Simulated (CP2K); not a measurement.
# NEXAFS of tetramethylammonium from linear-response TDDFT, part 2 of 3

Wanted: line positions and strengths at the N K edge of tetramethylammonium.

CP2K 2026.2; core excitations of tetramethylammonium by linear-response TDDFT with core-valence separation.

So far. Step 4 (GW2X correction, N K edge): Against PBEh(45%) in aug-cc-pVDZ, the leading line moves by +4.19 eV, to 406.70 eV. Step 5 (Another functional, N K edge): Against PBEh(45%) in aug-cc-pVDZ, the leading line moves by -6.84 eV, to 395.67 eV; the strength of N2's goes from 0.0517 to 0.0291.

### 6. GW2X on another functional, N K edge

Level of this step: core excitations by linear-response TDDFT with core-valence separation, all-electron GAPW, PBE0, GW2X correction of the core level (CP2K).

Changed: functional from PBEh(45%) to PBE0 and GW2X switched on. The orbitals of the earlier run with this functional and basis are copied in, so most of the SCF is skipped.

Input file run.inp:

```
&GLOBAL
  PROJECT mol
  RUN_TYPE ENERGY
  PRINT_LEVEL LOW
  PREFERRED_DIAG_LIBRARY SCALAPACK
&END GLOBAL
&FORCE_EVAL
  &DFT
    BASIS_SET_FILE_NAME EMSL_BASIS_SETS
    POTENTIAL_FILE_NAME POTENTIAL
    AUTO_BASIS RI_XAS MEDIUM
    CHARGE 1
    &MGRID
      CUTOFF 300
      REL_CUTOFF 50
      NGRIDS 5
    &END MGRID
    &QS
      METHOD GAPW
    &END QS
    &POISSON
      PERIODIC NONE
      PSOLVER WAVELET
    &END POISSON
    &SCF
      SCF_GUESS RESTART
      EPS_SCF 1.0E-07
      MAX_SCF 60
    &END SCF
    &XC
      &XC_FUNCTIONAL
        &HYB_GGA_XC_PBEH
        &END HYB_GGA_XC_PBEH
      &END XC_FUNCTIONAL
      &HF
        FRACTION 0.25
        &MEMORY
          MAX_MEMORY 6000
        &END MEMORY
      &END HF
    &END XC
    &XAS_TDP
      &DONOR_STATES
        DEFINE_EXCITED BY_INDEX
        ATOM_LIST 2
        STATE_TYPES 1s
        N_SEARCH 5
        LOCALIZE
      &END DONOR_STATES
      TAMM_DANCOFF T
      N_EXCITED 30
      GRID N 150 200
      &KERNEL
        RI_REGION 3
        &XC_FUNCTIONAL
          &HYB_GGA_XC_PBEH
          &END HYB_GGA_XC_PBEH
        &END XC_FUNCTIONAL
        &EXACT_EXCHANGE
          FRACTION 0.25
        &END EXACT_EXCHANGE
      &END KERNEL
      &GW2X
      &END GW2X
    &END XAS_TDP
    &LOCALIZE
    &END LOCALIZE
  &END DFT
  &SUBSYS
    &CELL
      ABC 13 13 13
      PERIODIC NONE
    &END CELL
    &TOPOLOGY
      &CENTER_COORDINATES
      &END CENTER_COORDINATES
    &END TOPOLOGY
    &COORD
      C    -0.259993   -0.639581   -1.342211
      N    -0.002764   -0.002699   -0.000991
      C     0.067412    1.496443   -0.162314
      C    -1.117595   -0.354611    0.950782
      C     1.308201   -0.504272    0.552680
      H    -1.210726   -0.265214   -1.734945
      H    -0.305632   -1.725835   -1.214417
      H     0.557702   -0.374990   -2.020683
      H     0.255875    1.949348    0.816750
      H    -0.885813    1.855057   -0.563940
      H     0.882077    1.741673   -0.851452
      H    -2.062052    0.017251    0.540441
      H    -1.157122   -1.442933    1.061660
      H    -0.917397    0.115839    1.918967
      H     1.251358   -1.591551    0.667383
      H     2.111576   -0.240825   -0.142960
      H     1.484892   -0.033102    1.525249
    &END COORD
    &KIND C
      BASIS_SET aug-cc-pVDZ
      POTENTIAL ALL
    &END KIND
    &KIND N
      BASIS_SET aug-cc-pVDZ
      POTENTIAL ALL
    &END KIND
    &KIND H
      BASIS_SET aug-cc-pVDZ
      POTENTIAL ALL
    &END KIND
  &END SUBSYS
&END FORCE_EVAL
```

Run with:

```
> OMP_NUM_THREADS=2 cp2k.psmp -i run.inp -o run.out
```

Numbers of over 12 decimals in the logs are rounded to 6 here.

Log:

```text
 [... SCF ...]
 Total energy:                                              -213.912885
 [...]
  # Start of calculations for donor state of type 1s for atom   2 of kind N
    The following localized MO(s) have been associated with the donor state(s)
    based on the overlap with the components of a minimal STO basis:
                                             Spin   MO index     overlap(sum)
                                                1          1          1.00480
[...]
4                        0.000011
      Final GW2X shift for this donor MO (eV):  12.629561
    Calculations done:
    First singlet XAS excitation energy (eV):                407.321976
    Ionization potentials for XPS (GW2X):                    412.970943
  !===========================================================================!
  !     End of TDDFPT driven X-rays absorption spectroscopy calculations      !
  !===========================================================================!
 ENERGY| Total FORCE_EVAL ( QS ) energy [hartree]           -212.685064
```

Run time: 31 s. Hardware: 2 threads of Arm Neoverse V2, shared host; peak memory 2.7 GiB; 57 s of CPU time.

The closing ENERGY line (-212.685 Ha) differs from the SCF total energy (-213.913 Ha); it is printed after the GW2X step and isn't used here.

Against PBEh(45%) in aug-cc-pVDZ, the leading line moves by +5.79 eV, to 408.30 eV.

```
atom  GW2X shift (eV)  core ionisation energy (eV)  leading line (eV)  term value (eV)
  N2            12.63                       412.97             408.30             4.67
```

### 7. Another basis, N K edge

Changed: basis from aug-cc-pVDZ to 6-311G**.

Input file run.inp:

```
&GLOBAL
  PROJECT mol
  RUN_TYPE ENERGY
  PRINT_LEVEL LOW
  PREFERRED_DIAG_LIBRARY SCALAPACK
&END GLOBAL
&FORCE_EVAL
  &DFT
    BASIS_SET_FILE_NAME EMSL_BASIS_SETS
    POTENTIAL_FILE_NAME POTENTIAL
    AUTO_BASIS RI_XAS MEDIUM
    CHARGE 1
    &MGRID
      CUTOFF 300
      REL_CUTOFF 50
      NGRIDS 5
    &END MGRID
    &QS
      METHOD GAPW
    &END QS
    &POISSON
      PERIODIC NONE
      PSOLVER WAVELET
    &END POISSON
    &SCF
      SCF_GUESS ATOMIC
      EPS_SCF 1.0E-07
      MAX_SCF 60
    &END SCF
    &XC
      &XC_FUNCTIONAL
        &HYB_GGA_XC_PBEH
          _BETA 0.45
        &END HYB_GGA_XC_PBEH
      &END XC_FUNCTIONAL
      &HF
        FRACTION 0.45
        &MEMORY
          MAX_MEMORY 6000
        &END MEMORY
      &END HF
    &END XC
    &XAS_TDP
      &DONOR_STATES
        DEFINE_EXCITED BY_INDEX
        ATOM_LIST 2
        STATE_TYPES 1s
        N_SEARCH 5
        LOCALIZE
      &END DONOR_STATES
      TAMM_DANCOFF T
      N_EXCITED 30
      GRID N 150 200
      &KERNEL
        RI_REGION 3
        &XC_FUNCTIONAL
          &HYB_GGA_XC_PBEH
            _BETA 0.45
          &END HYB_GGA_XC_PBEH
        &END XC_FUNCTIONAL
        &EXACT_EXCHANGE
          FRACTION 0.45
        &END EXACT_EXCHANGE
      &END KERNEL
    &END XAS_TDP
    &LOCALIZE
    &END LOCALIZE
  &END DFT
  &SUBSYS
    &CELL
      ABC 13 13 13
      PERIODIC NONE
    &END CELL
    &TOPOLOGY
      &CENTER_COORDINATES
      &END CENTER_COORDINATES
    &END TOPOLOGY
    &COORD
      C    -0.259993   -0.639581   -1.342211
      N    -0.002764   -0.002699   -0.000991
      C     0.067412    1.496443   -0.162314
      C    -1.117595   -0.354611    0.950782
      C     1.308201   -0.504272    0.552680
      H    -1.210726   -0.265214   -1.734945
      H    -0.305632   -1.725835   -1.214417
      H     0.557702   -0.374990   -2.020683
      H     0.255875    1.949348    0.816750
      H    -0.885813    1.855057   -0.563940
      H     0.882077    1.741673   -0.851452
      H    -2.062052    0.017251    0.540441
      H    -1.157122   -1.442933    1.061660
      H    -0.917397    0.115839    1.918967
      H     1.251358   -1.591551    0.667383
      H     2.111576   -0.240825   -0.142960
      H     1.484892   -0.033102    1.525249
    &END COORD
    &KIND C
      BASIS_SET 6-311G**
      POTENTIAL ALL
    &END KIND
    &KIND N
      BASIS_SET 6-311G**
      POTENTIAL ALL
    &END KIND
    &KIND H
      BASIS_SET 6-311G**
      POTENTIAL ALL
    &END KIND
  &END SUBSYS
&END FORCE_EVAL
```

Log:

```text
 [... SCF ...]
 Total energy:                                              -213.982276
 [...]
  # Start of calculations for donor state of type 1s for atom   2 of kind N
    The following localized MO(s) have been associated with the donor state(s)
    based on the overlap with the components of a minimal STO basis:
                                             Spin   MO index     overlap(sum)
                                                1          1          0.99887
    The next best overlap for spin 1 is 0.00000 for MO with index    1
    Mulliken population analysis retricted to the associated MO(s) yields:
                                                  Spin  MO index     charge
                                                     1         1      0.999
    Calculations done:
    First singlet XAS excitation energy (eV):                402.132285
  !===========================================================================!
  !     End of TDDFPT driven X-rays absorption spectroscopy calculations      !
  !===========================================================================!
 ENERGY| Total FORCE_EVAL ( QS ) energy [hartree]           -213.982276
```

Wall time 39 s (2 threads); peak memory 1.5 GiB; 64 s of CPU time.

Against PBEh(45%) in aug-cc-pVDZ, the leading line moves by -0.18 eV, to 402.33 eV; the strength of N2's goes from 0.0517 to 0.0558.

| atom | energy (eV) | states | strength, one atom |
| --- | --- | --- | --- |
| N2 (bonded to 4 C) | 402.33 | 1 | 0.0558 |
|  | 402.36 | 1 | 0.0556 |
|  | 402.38 | 1 | 0.0556 |
|  | 404.70 | 3 | 0.0114 |

### 8. Full TDDFT, N K edge

Changed: the Tamm–Dancoff approximation dropped. The orbitals of the earlier run with this functional and basis are copied in, so most of the SCF is skipped.

Input file run.inp:

```
&GLOBAL
  PROJECT mol
  RUN_TYPE ENERGY
  PRINT_LEVEL LOW
  PREFERRED_DIAG_LIBRARY SCALAPACK
&END GLOBAL
&FORCE_EVAL
  &DFT
    BASIS_SET_FILE_NAME EMSL_BASIS_SETS
    POTENTIAL_FILE_NAME POTENTIAL
    AUTO_BASIS RI_XAS MEDIUM
    CHARGE 1
    &MGRID
      CUTOFF 300
      REL_CUTOFF 50
      NGRIDS 5
    &END MGRID
    &QS
      METHOD GAPW
    &END QS
    &POISSON
      PERIODIC NONE
      PSOLVER WAVELET
    &END POISSON
    &SCF
      SCF_GUESS RESTART
      EPS_SCF 1.0E-07
      MAX_SCF 60
    &END SCF
    &XC
      &XC_FUNCTIONAL
        &HYB_GGA_XC_PBEH
          _BETA 0.45
        &END HYB_GGA_XC_PBEH
      &END XC_FUNCTIONAL
      &HF
        FRACTION 0.45
        &MEMORY
          MAX_MEMORY 6000
        &END MEMORY
      &END HF
    &END XC
    &XAS_TDP
      &DONOR_STATES
        DEFINE_EXCITED BY_INDEX
        ATOM_LIST 2
        STATE_TYPES 1s
        N_SEARCH 5
        LOCALIZE
      &END DONOR_STATES
      TAMM_DANCOFF F
      N_EXCITED 30
      GRID N 150 200
      &KERNEL
        RI_REGION 3
        &XC_FUNCTIONAL
          &HYB_GGA_XC_PBEH
            _BETA 0.45
          &END HYB_GGA_XC_PBEH
        &END XC_FUNCTIONAL
        &EXACT_EXCHANGE
          FRACTION 0.45
        &END EXACT_EXCHANGE
      &END KERNEL
    &END XAS_TDP
    &LOCALIZE
    &END LOCALIZE
  &END DFT
  &SUBSYS
    &CELL
      ABC 13 13 13
      PERIODIC NONE
    &END CELL
    &TOPOLOGY
      &CENTER_COORDINATES
      &END CENTER_COORDINATES
    &END TOPOLOGY
    &COORD
      C    -0.259993   -0.639581   -1.342211
      N    -0.002764   -0.002699   -0.000991
      C     0.067412    1.496443   -0.162314
      C    -1.117595   -0.354611    0.950782
      C     1.308201   -0.504272    0.552680
      H    -1.210726   -0.265214   -1.734945
      H    -0.305632   -1.725835   -1.214417
      H     0.557702   -0.374990   -2.020683
      H     0.255875    1.949348    0.816750
      H    -0.885813    1.855057   -0.563940
      H     0.882077    1.741673   -0.851452
      H    -2.062052    0.017251    0.540441
      H    -1.157122   -1.442933    1.061660
      H    -0.917397    0.115839    1.918967
      H     1.251358   -1.591551    0.667383
      H     2.111576   -0.240825   -0.142960
      H     1.484892   -0.033102    1.525249
    &END COORD
    &KIND C
      BASIS_SET aug-cc-pVDZ
      POTENTIAL ALL
    &END KIND
    &KIND N
      BASIS_SET aug-cc-pVDZ
      POTENTIAL ALL
    &END KIND
    &KIND H
      BASIS_SET aug-cc-pVDZ
      POTENTIAL ALL
    &END KIND
  &END SUBSYS
&END FORCE_EVAL
```

Log:

```text
 [... SCF ...]
 Total energy:                                              -213.951269
 [...]
  # Start of calculations for donor state of type 1s for atom   2 of kind N
    The following localized MO(s) have been associated with the donor state(s)
    based on the overlap with the components of a minimal STO basis:
                                             Spin   MO index     overlap(sum)
                                                1          1          1.00376
    The next best overlap for spin 1 is 0.00000 for MO with index    1
    Mulliken population analysis retricted to the associated MO(s) yields:
                                                  Spin  MO index     charge
                                                     1         1      1.005
    Calculations done:
    First singlet XAS excitation energy (eV):                402.276200
  !===========================================================================!
  !     End of TDDFPT driven X-rays absorption spectroscopy calculations      !
  !===========================================================================!
 ENERGY| Total FORCE_EVAL ( QS ) energy [hartree]           -213.951269
```

Run time: 28 s. Hardware: 2 threads; peak memory 2.5 GiB; 52 s of CPU time.

Against PBEh(45%) in aug-cc-pVDZ, the leading lines stay where they were.

### 9. Scalar relativity, N K edge

Changed: relativity from none to ZORA.

Input file run.inp:

```
&GLOBAL
  PROJECT mol
  RUN_TYPE ENERGY
  PRINT_LEVEL LOW
  PREFERRED_DIAG_LIBRARY SCALAPACK
&END GLOBAL
&FORCE_EVAL
  &DFT
    BASIS_SET_FILE_NAME EMSL_BASIS_SETS
    POTENTIAL_FILE_NAME POTENTIAL
    AUTO_BASIS RI_XAS MEDIUM
    CHARGE 1
    &MGRID
      CUTOFF 300
      REL_CUTOFF 50
      NGRIDS 5
    &END MGRID
    &QS
      METHOD GAPW
    &END QS
    &POISSON
      PERIODIC NONE
      PSOLVER WAVELET
    &END POISSON
    &SCF
      SCF_GUESS ATOMIC
      EPS_SCF 1.0E-07
      MAX_SCF 60
    &END SCF
    &RELATIVISTIC
      METHOD ZORA
      ZORA_TYPE MP
      TRANSFORMATION ATOM
    &END RELATIVISTIC
    &XC
      &XC_FUNCTIONAL
        &HYB_GGA_XC_PBEH
          _BETA 0.45
        &END HYB_GGA_XC_PBEH
      &END XC_FUNCTIONAL
      &HF
        FRACTION 0.45
        &MEMORY
          MAX_MEMORY 6000
        &END MEMORY
      &END HF
    &END XC
    &XAS_TDP
      &DONOR_STATES
        DEFINE_EXCITED BY_INDEX
        ATOM_LIST 2
        STATE_TYPES 1s
        N_SEARCH 5
        LOCALIZE
      &END DONOR_STATES
      TAMM_DANCOFF T
      N_EXCITED 30
      GRID N 150 200
      &KERNEL
        RI_REGION 3
        &XC_FUNCTIONAL
          &HYB_GGA_XC_PBEH
            _BETA 0.45
          &END HYB_GGA_XC_PBEH
        &END XC_FUNCTIONAL
        &EXACT_EXCHANGE
          FRACTION 0.45
        &END EXACT_EXCHANGE
      &END KERNEL
    &END XAS_TDP
    &LOCALIZE
    &END LOCALIZE
  &END DFT
  &SUBSYS
    &CELL
      ABC 13 13 13
      PERIODIC NONE
    &END CELL
    &TOPOLOGY
      &CENTER_COORDINATES
      &END CENTER_COORDINATES
    &END TOPOLOGY
    &COORD
      C    -0.259993   -0.639581   -1.342211
      N    -0.002764   -0.002699   -0.000991
      C     0.067412    1.496443   -0.162314
      C    -1.117595   -0.354611    0.950782
      C     1.308201   -0.504272    0.552680
      H    -1.210726   -0.265214   -1.734945
      H    -0.305632   -1.725835   -1.214417
      H     0.557702   -0.374990   -2.020683
      H     0.255875    1.949348    0.816750
      H    -0.885813    1.855057   -0.563940
      H     0.882077    1.741673   -0.851452
      H    -2.062052    0.017251    0.540441
      H    -1.157122   -1.442933    1.061660
      H    -0.917397    0.115839    1.918967
      H     1.251358   -1.591551    0.667383
      H     2.111576   -0.240825   -0.142960
      H     1.484892   -0.033102    1.525249
    &END COORD
    &KIND C
      BASIS_SET aug-cc-pVDZ
      POTENTIAL ALL
    &END KIND
    &KIND N
      BASIS_SET aug-cc-pVDZ
      POTENTIAL ALL
    &END KIND
    &KIND H
      BASIS_SET aug-cc-pVDZ
      POTENTIAL ALL
    &END KIND
  &END SUBSYS
&END FORCE_EVAL
```

Log:

```text
 [... SCF ...]
 Total energy:                                              -214.075044
 [...]
  # Start of calculations for donor state of type 1s for atom   2 of kind N
    The following localized MO(s) have been associated with the donor state(s)
    based on the overlap with the components of a minimal STO basis:
                                             Spin   MO index     overlap(sum)
                                                1          1          1.00571
    The next best overlap for spin 1 is 0.00000 for MO with index    1
    Mulliken population analysis retricted to the associated MO(s) yields:
                                                  Spin  MO index     charge
                                                     1         1      1.007
    Calculations done:
    First singlet XAS excitation energy (eV):                402.776329
  !===========================================================================!
  !     End of TDDFPT driven X-rays absorption spectroscopy calculations      !
  !===========================================================================!
 ENERGY| Total FORCE_EVAL ( QS ) energy [hartree]           -214.075044
```

Wall time 92 s (2 threads); peak memory 2.5 GiB; 2.8 min of CPU time.

Against PBEh(45%) in aug-cc-pVDZ, the leading line moves by +0.48 eV, to 402.99 eV.

(Continued in part 3 of 3.)

[Banner, clock and machine lines of the logs are left out without a mark of their own.]

[Logs are printed without paths, hosts, clocks, repeated set-up lines and the standing remarks that a program may print on its own settings, such as how far it seeks lower states.]

[Hosts, paths, dates, database ids (printed as entryN), source tags and the programs' standing remarks are cut or masked in the printed files.]
